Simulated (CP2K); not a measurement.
# NEXAFS of protonated methanol from linear-response TDDFT, part 2 of 3

Wanted: line positions and strengths at the C K and O K edges of protonated methanol.

CP2K 2026.2; core excitations of protonated methanol by linear-response TDDFT with core-valence separation.

So far. Step 2 (Relaxing the start structure): The optimisation converged. Bond lengths (Å): C1–O2 1.530, C–H 1.092, O–H 0.985. Step 4 (GW2X correction, C K edge): Against PBEh(45%) in aug-cc-pVTZ, the leading line moves by +6.20 eV, to 288.98 eV.

### 6. GW2X correction, O K edge

Level of this step: core excitations by linear-response TDDFT with core-valence separation, all-electron GAPW, PBEh(45%), GW2X correction of the core level (CP2K).

Changed: GW2X switched on. The orbitals of the earlier run with this functional and basis are copied in, so most of the SCF is skipped.

run.inp

```
&GLOBAL
  PROJECT mol
  RUN_TYPE ENERGY
  PRINT_LEVEL LOW
  PREFERRED_DIAG_LIBRARY SCALAPACK
&END GLOBAL
&FORCE_EVAL
  &DFT
    BASIS_SET_FILE_NAME EMSL_BASIS_SETS
    POTENTIAL_FILE_NAME POTENTIAL
    AUTO_BASIS RI_XAS MEDIUM
    CHARGE 1
    &MGRID
      CUTOFF 300
      REL_CUTOFF 50
      NGRIDS 5
    &END MGRID
    &QS
      METHOD GAPW
    &END QS
    &POISSON
      PERIODIC NONE
      PSOLVER WAVELET
    &END POISSON
    &SCF
      SCF_GUESS RESTART
      EPS_SCF 1.0E-07
      MAX_SCF 60
    &END SCF
    &XC
      &XC_FUNCTIONAL
        &HYB_GGA_XC_PBEH
          _BETA 0.45
        &END HYB_GGA_XC_PBEH
      &END XC_FUNCTIONAL
      &HF
        FRACTION 0.45
        &MEMORY
          MAX_MEMORY 3600
        &END MEMORY
      &END HF
    &END XC
    &XAS_TDP
      &DONOR_STATES
        DEFINE_EXCITED BY_INDEX
        ATOM_LIST 2
        STATE_TYPES 1s
        N_SEARCH 2
        LOCALIZE
      &END DONOR_STATES
      TAMM_DANCOFF T
      N_EXCITED 30
      GRID O 150 200
      &KERNEL
        RI_REGION 3
        &XC_FUNCTIONAL
          &HYB_GGA_XC_PBEH
            _BETA 0.45
          &END HYB_GGA_XC_PBEH
        &END XC_FUNCTIONAL
        &EXACT_EXCHANGE
          FRACTION 0.45
        &END EXACT_EXCHANGE
      &END KERNEL
      &GW2X
      &END GW2X
    &END XAS_TDP
    &LOCALIZE
    &END LOCALIZE
  &END DFT
  &SUBSYS
    &CELL
      ABC 11 11 11
      PERIODIC NONE
    &END CELL
    &TOPOLOGY
      &CENTER_COORDINATES
      &END CENTER_COORDINATES
    &END TOPOLOGY
    &COORD
      C    -0.600517    0.172694   -0.183269
      O     0.870217   -0.206563   -0.000112
      H    -0.979641   -0.554965   -0.904398
      H    -0.568895    1.181478   -0.601361
      H    -1.093091    0.119493    0.791435
      H     1.001485   -1.127841    0.321595
      H     1.370443    0.415705    0.576112
    &END COORD
    &KIND C
      BASIS_SET aug-cc-pVTZ
      POTENTIAL ALL
    &END KIND
    &KIND O
      BASIS_SET aug-cc-pVTZ
      POTENTIAL ALL
    &END KIND
    &KIND H
      BASIS_SET aug-cc-pVTZ
      POTENTIAL ALL
    &END KIND
  &END SUBSYS
&END FORCE_EVAL
```

Launch:

```bash
OMP_NUM_THREADS=2 cp2k.psmp -i run.inp -o run.out
```

Numbers of over 12 decimals in the logs are rounded to 6 here.

Log:

```text
 [... SCF ...]
 Total energy:                                              -115.945409
 [...]
  # Start of calculations for donor state of type 1s for atom   2 of kind O
    The following localized MO(s) have been associated with the donor state(s)
    based on the overlap with the components of a minimal STO basis:
                                             Spin   MO index     overlap(sum)
                                                1          1          0.99806
[...]
4                        0.000795
      Final GW2X shift for this donor MO (eV):   4.366273
    Calculations done:
    First singlet XAS excitation energy (eV):                537.061986
    Ionization potentials for XPS (GW2X):                    547.497629
  !===========================================================================!
  !     End of TDDFPT driven X-rays absorption spectroscopy calculations      !
  !===========================================================================!
 ENERGY| Total FORCE_EVAL ( QS ) energy [hartree]           -115.391334
```

Wall time 18 s (2 threads of Arm Neoverse V2, shared host); peak memory 2.4 GiB.

The closing ENERGY line (-115.391 Ha) differs from the SCF total energy (-115.945 Ha); it is printed after the GW2X step and isn't used here.

Against PBEh(45%) in aug-cc-pVTZ, the leading line moves by +4.37 eV, to 538.20 eV.

```csv
atom,GW2X shift (eV),core ionisation energy (eV),leading line (eV),term value (eV)
O2,4.37,547.50,538.20,9.30
```

### 7. Another functional, C K edge

Changed: functional from PBEh(45%) to BHandHLYP.

run.inp

```
&GLOBAL
  PROJECT mol
  RUN_TYPE ENERGY
  PRINT_LEVEL LOW
  PREFERRED_DIAG_LIBRARY SCALAPACK
&END GLOBAL
&FORCE_EVAL
  &DFT
    BASIS_SET_FILE_NAME EMSL_BASIS_SETS
    POTENTIAL_FILE_NAME POTENTIAL
    AUTO_BASIS RI_XAS MEDIUM
    CHARGE 1
    &MGRID
      CUTOFF 300
      REL_CUTOFF 50
      NGRIDS 5
    &END MGRID
    &QS
      METHOD GAPW
    &END QS
    &POISSON
      PERIODIC NONE
      PSOLVER WAVELET
    &END POISSON
    &SCF
      SCF_GUESS ATOMIC
      EPS_SCF 1.0E-07
      MAX_SCF 60
    &END SCF
    &XC
      &XC_FUNCTIONAL
        &HYB_GGA_XC_BHANDHLYP
        &END HYB_GGA_XC_BHANDHLYP
      &END XC_FUNCTIONAL
      &HF
        FRACTION 0.5
        &MEMORY
          MAX_MEMORY 3600
        &END MEMORY
      &END HF
    &END XC
    &XAS_TDP
      &DONOR_STATES
        DEFINE_EXCITED BY_INDEX
        ATOM_LIST 1
        STATE_TYPES 1s
        N_SEARCH 2
        LOCALIZE
      &END DONOR_STATES
      TAMM_DANCOFF T
      N_EXCITED 30
      GRID C 150 200
      &KERNEL
        RI_REGION 3
        &XC_FUNCTIONAL
          &HYB_GGA_XC_BHANDHLYP
          &END HYB_GGA_XC_BHANDHLYP
        &END XC_FUNCTIONAL
        &EXACT_EXCHANGE
          FRACTION 0.5
        &END EXACT_EXCHANGE
      &END KERNEL
    &END XAS_TDP
    &LOCALIZE
    &END LOCALIZE
  &END DFT
  &SUBSYS
    &CELL
      ABC 11 11 11
      PERIODIC NONE
    &END CELL
    &TOPOLOGY
      &CENTER_COORDINATES
      &END CENTER_COORDINATES
    &END TOPOLOGY
    &COORD
      C    -0.600517    0.172694   -0.183269
      O     0.870217   -0.206563   -0.000112
      H    -0.979641   -0.554965   -0.904398
      H    -0.568895    1.181478   -0.601361
      H    -1.093091    0.119493    0.791435
      H     1.001485   -1.127841    0.321595
      H     1.370443    0.415705    0.576112
    &END COORD
    &KIND C
      BASIS_SET aug-cc-pVTZ
      POTENTIAL ALL
    &END KIND
    &KIND O
      BASIS_SET aug-cc-pVTZ
      POTENTIAL ALL
    &END KIND
    &KIND H
      BASIS_SET aug-cc-pVTZ
      POTENTIAL ALL
    &END KIND
  &END SUBSYS
&END FORCE_EVAL
```

Log:

```text
 [... SCF ...]
 Total energy:                                              -116.003948
 [...]
  # Start of calculations for donor state of type 1s for atom   1 of kind C
    The following localized MO(s) have been associated with the donor state(s)
    based on the overlap with the components of a minimal STO basis:
                                             Spin   MO index     overlap(sum)
                                                1          2          1.00000
    The next best overlap for spin 1 is 0.00000 for MO with index    1
    Mulliken population analysis retricted to the associated MO(s) yields:
                                                  Spin  MO index     charge
                                                     1         2      1.001
    Calculations done:
    First singlet XAS excitation energy (eV):                284.672151
  !===========================================================================!
  !     End of TDDFPT driven X-rays absorption spectroscopy calculations      !
  !===========================================================================!
 ENERGY| Total FORCE_EVAL ( QS ) energy [hartree]           -116.003948
```

The job ended after 42 s (2 threads; peak memory 2.2 GiB; 76 s of CPU time).

Against PBEh(45%) in aug-cc-pVTZ, the leading line moves by +1.89 eV, to 284.67 eV; the strength of C1's goes from 0.0721 to 0.0767. The next line of C1 over the strength cut lies 3.74 eV higher, against 3.66.

### 8. Another functional, O K edge

Changed: functional from PBEh(45%) to PBEh(60%).

run.inp

```
&GLOBAL
  PROJECT mol
  RUN_TYPE ENERGY
  PRINT_LEVEL LOW
  PREFERRED_DIAG_LIBRARY SCALAPACK
&END GLOBAL
&FORCE_EVAL
  &DFT
    BASIS_SET_FILE_NAME EMSL_BASIS_SETS
    POTENTIAL_FILE_NAME POTENTIAL
    AUTO_BASIS RI_XAS MEDIUM
    CHARGE 1
    &MGRID
      CUTOFF 300
      REL_CUTOFF 50
      NGRIDS 5
    &END MGRID
    &QS
      METHOD GAPW
    &END QS
    &POISSON
      PERIODIC NONE
      PSOLVER WAVELET
    &END POISSON
    &SCF
      SCF_GUESS ATOMIC
      EPS_SCF 1.0E-07
      MAX_SCF 60
    &END SCF
    &XC
      &XC_FUNCTIONAL
        &HYB_GGA_XC_PBEH
          _BETA 0.60
        &END HYB_GGA_XC_PBEH
      &END XC_FUNCTIONAL
      &HF
        FRACTION 0.6
        &MEMORY
          MAX_MEMORY 3600
        &END MEMORY
      &END HF
    &END XC
    &XAS_TDP
      &DONOR_STATES
        DEFINE_EXCITED BY_INDEX
        ATOM_LIST 2
        STATE_TYPES 1s
        N_SEARCH 2
        LOCALIZE
      &END DONOR_STATES
      TAMM_DANCOFF T
      N_EXCITED 30
      GRID O 150 200
      &KERNEL
        RI_REGION 3
        &XC_FUNCTIONAL
          &HYB_GGA_XC_PBEH
            _BETA 0.60
          &END HYB_GGA_XC_PBEH
        &END XC_FUNCTIONAL
        &EXACT_EXCHANGE
          FRACTION 0.6
        &END EXACT_EXCHANGE
      &END KERNEL
    &END XAS_TDP
    &LOCALIZE
    &END LOCALIZE
  &END DFT
  &SUBSYS
    &CELL
      ABC 11 11 11
      PERIODIC NONE
    &END CELL
    &TOPOLOGY
      &CENTER_COORDINATES
      &END CENTER_COORDINATES
    &END TOPOLOGY
    &COORD
      C    -0.600517    0.172694   -0.183269
      O     0.870217   -0.206563   -0.000112
      H    -0.979641   -0.554965   -0.904398
      H    -0.568895    1.181478   -0.601361
      H    -1.093091    0.119493    0.791435
      H     1.001485   -1.127841    0.321595
      H     1.370443    0.415705    0.576112
    &END COORD
    &KIND C
      BASIS_SET aug-cc-pVTZ
      POTENTIAL ALL
    &END KIND
    &KIND O
      BASIS_SET aug-cc-pVTZ
      POTENTIAL ALL
    &END KIND
    &KIND H
      BASIS_SET aug-cc-pVTZ
      POTENTIAL ALL
    &END KIND
  &END SUBSYS
&END FORCE_EVAL
```

Log:

```text
 [... SCF ...]
 Total energy:                                              -115.954136
 [...]
  # Start of calculations for donor state of type 1s for atom   2 of kind O
    The following localized MO(s) have been associated with the donor state(s)
    based on the overlap with the components of a minimal STO basis:
                                             Spin   MO index     overlap(sum)
                                                1          1          0.99821
    The next best overlap for spin 1 is 0.00000 for MO with index    1
    Mulliken population analysis retricted to the associated MO(s) yields:
                                                  Spin  MO index     charge
                                                     1         1      0.999
    Calculations done:
    First singlet XAS excitation energy (eV):                538.826546
  !===========================================================================!
  !     End of TDDFPT driven X-rays absorption spectroscopy calculations      !
  !===========================================================================!
 ENERGY| Total FORCE_EVAL ( QS ) energy [hartree]           -115.954136
```

Elapsed: 42 s, on 2 threads; peak memory 2.2 GiB.

Against PBEh(45%) in aug-cc-pVTZ, the leading line moves by +5.75 eV, to 539.58 eV; the strength of O2's goes from 0.0497 to 0.0575.

### 9. Another basis, C K edge

Changed: basis from aug-cc-pVTZ to aug-pc-1.

run.inp

```
&GLOBAL
  PROJECT mol
  RUN_TYPE ENERGY
  PRINT_LEVEL LOW
  PREFERRED_DIAG_LIBRARY SCALAPACK
&END GLOBAL
&FORCE_EVAL
  &DFT
    BASIS_SET_FILE_NAME EMSL_BASIS_SETS
    POTENTIAL_FILE_NAME POTENTIAL
    AUTO_BASIS RI_XAS MEDIUM
    CHARGE 1
    &MGRID
      CUTOFF 300
      REL_CUTOFF 50
      NGRIDS 5
    &END MGRID
    &QS
      METHOD GAPW
    &END QS
    &POISSON
      PERIODIC NONE
      PSOLVER WAVELET
    &END POISSON
    &SCF
      SCF_GUESS ATOMIC
      EPS_SCF 1.0E-07
      MAX_SCF 60
    &END SCF
    &XC
      &XC_FUNCTIONAL
        &HYB_GGA_XC_PBEH
          _BETA 0.45
        &END HYB_GGA_XC_PBEH
      &END XC_FUNCTIONAL
      &HF
        FRACTION 0.45
        &MEMORY
          MAX_MEMORY 3600
        &END MEMORY
      &END HF
    &END XC
    &XAS_TDP
      &DONOR_STATES
        DEFINE_EXCITED BY_INDEX
        ATOM_LIST 1
        STATE_TYPES 1s
        N_SEARCH 2
        LOCALIZE
      &END DONOR_STATES
      TAMM_DANCOFF T
      N_EXCITED 30
      GRID C 150 200
      &KERNEL
        RI_REGION 3
        &XC_FUNCTIONAL
          &HYB_GGA_XC_PBEH
            _BETA 0.45
          &END HYB_GGA_XC_PBEH
        &END XC_FUNCTIONAL
        &EXACT_EXCHANGE
          FRACTION 0.45
        &END EXACT_EXCHANGE
      &END KERNEL
    &END XAS_TDP
    &LOCALIZE
    &END LOCALIZE
  &END DFT
  &SUBSYS
    &CELL
      ABC 11 11 11
      PERIODIC NONE
    &END CELL
    &TOPOLOGY
      &CENTER_COORDINATES
      &END CENTER_COORDINATES
    &END TOPOLOGY
    &COORD
      C    -0.600517    0.172694   -0.183269
      O     0.870217   -0.206563   -0.000112
      H    -0.979641   -0.554965   -0.904398
      H    -0.568895    1.181478   -0.601361
      H    -1.093091    0.119493    0.791435
      H     1.001485   -1.127841    0.321595
      H     1.370443    0.415705    0.576112
    &END COORD
    &KIND C
      BASIS_SET aug-pc-1
      POTENTIAL ALL
    &END KIND
    &KIND O
      BASIS_SET aug-pc-1
      POTENTIAL ALL
    &END KIND
    &KIND H
      BASIS_SET aug-pc-1
      POTENTIAL ALL
    &END KIND
  &END SUBSYS
&END FORCE_EVAL
```

Log:

```text
 [... SCF ...]
 Total energy:                                              -115.877594
 [...]
  # Start of calculations for donor state of type 1s for atom   1 of kind C
    The following localized MO(s) have been associated with the donor state(s)
    based on the overlap with the components of a minimal STO basis:
                                             Spin   MO index     overlap(sum)
                                                1          2          0.99735
    The next best overlap for spin 1 is 0.00000 for MO with index    1
    Mulliken population analysis retricted to the associated MO(s) yields:
                                                  Spin  MO index     charge
                                                     1         2      0.998
    Calculations done:
    First singlet XAS excitation energy (eV):                282.766790
  !===========================================================================!
  !     End of TDDFPT driven X-rays absorption spectroscopy calculations      !
  !===========================================================================!
 ENERGY| Total FORCE_EVAL ( QS ) energy [hartree]           -115.877594
```

Elapsed: 18 s, on 2 threads; peak memory 1.1 GiB.

Against PBEh(45%) in aug-cc-pVTZ, the leading line moves by -0.01 eV, to 282.77 eV.

| atom | energy (eV) | states | strength, one atom |
| --- | --- | --- | --- |
| C1 (bonded to O and 3 H) | 282.77 | 1 | 0.0739 |
|  | 286.45 | 1 | 0.0043 |
|  | 287.60 | 1 | 0.0280 |
|  | 287.70 | 1 | 0.0375 |

(Continued in part 3 of 3.)

[Banner, clock and machine lines of the logs are left out without a mark of their own.]

[Logs are printed without paths, hosts, clocks, repeated set-up lines and the standing remarks that a program may print on its own settings, such as how far it seeks lower states.]

[Hosts, paths, dates, database ids (printed as entryN), source tags and the programs' standing remarks are cut or masked in the printed files.]
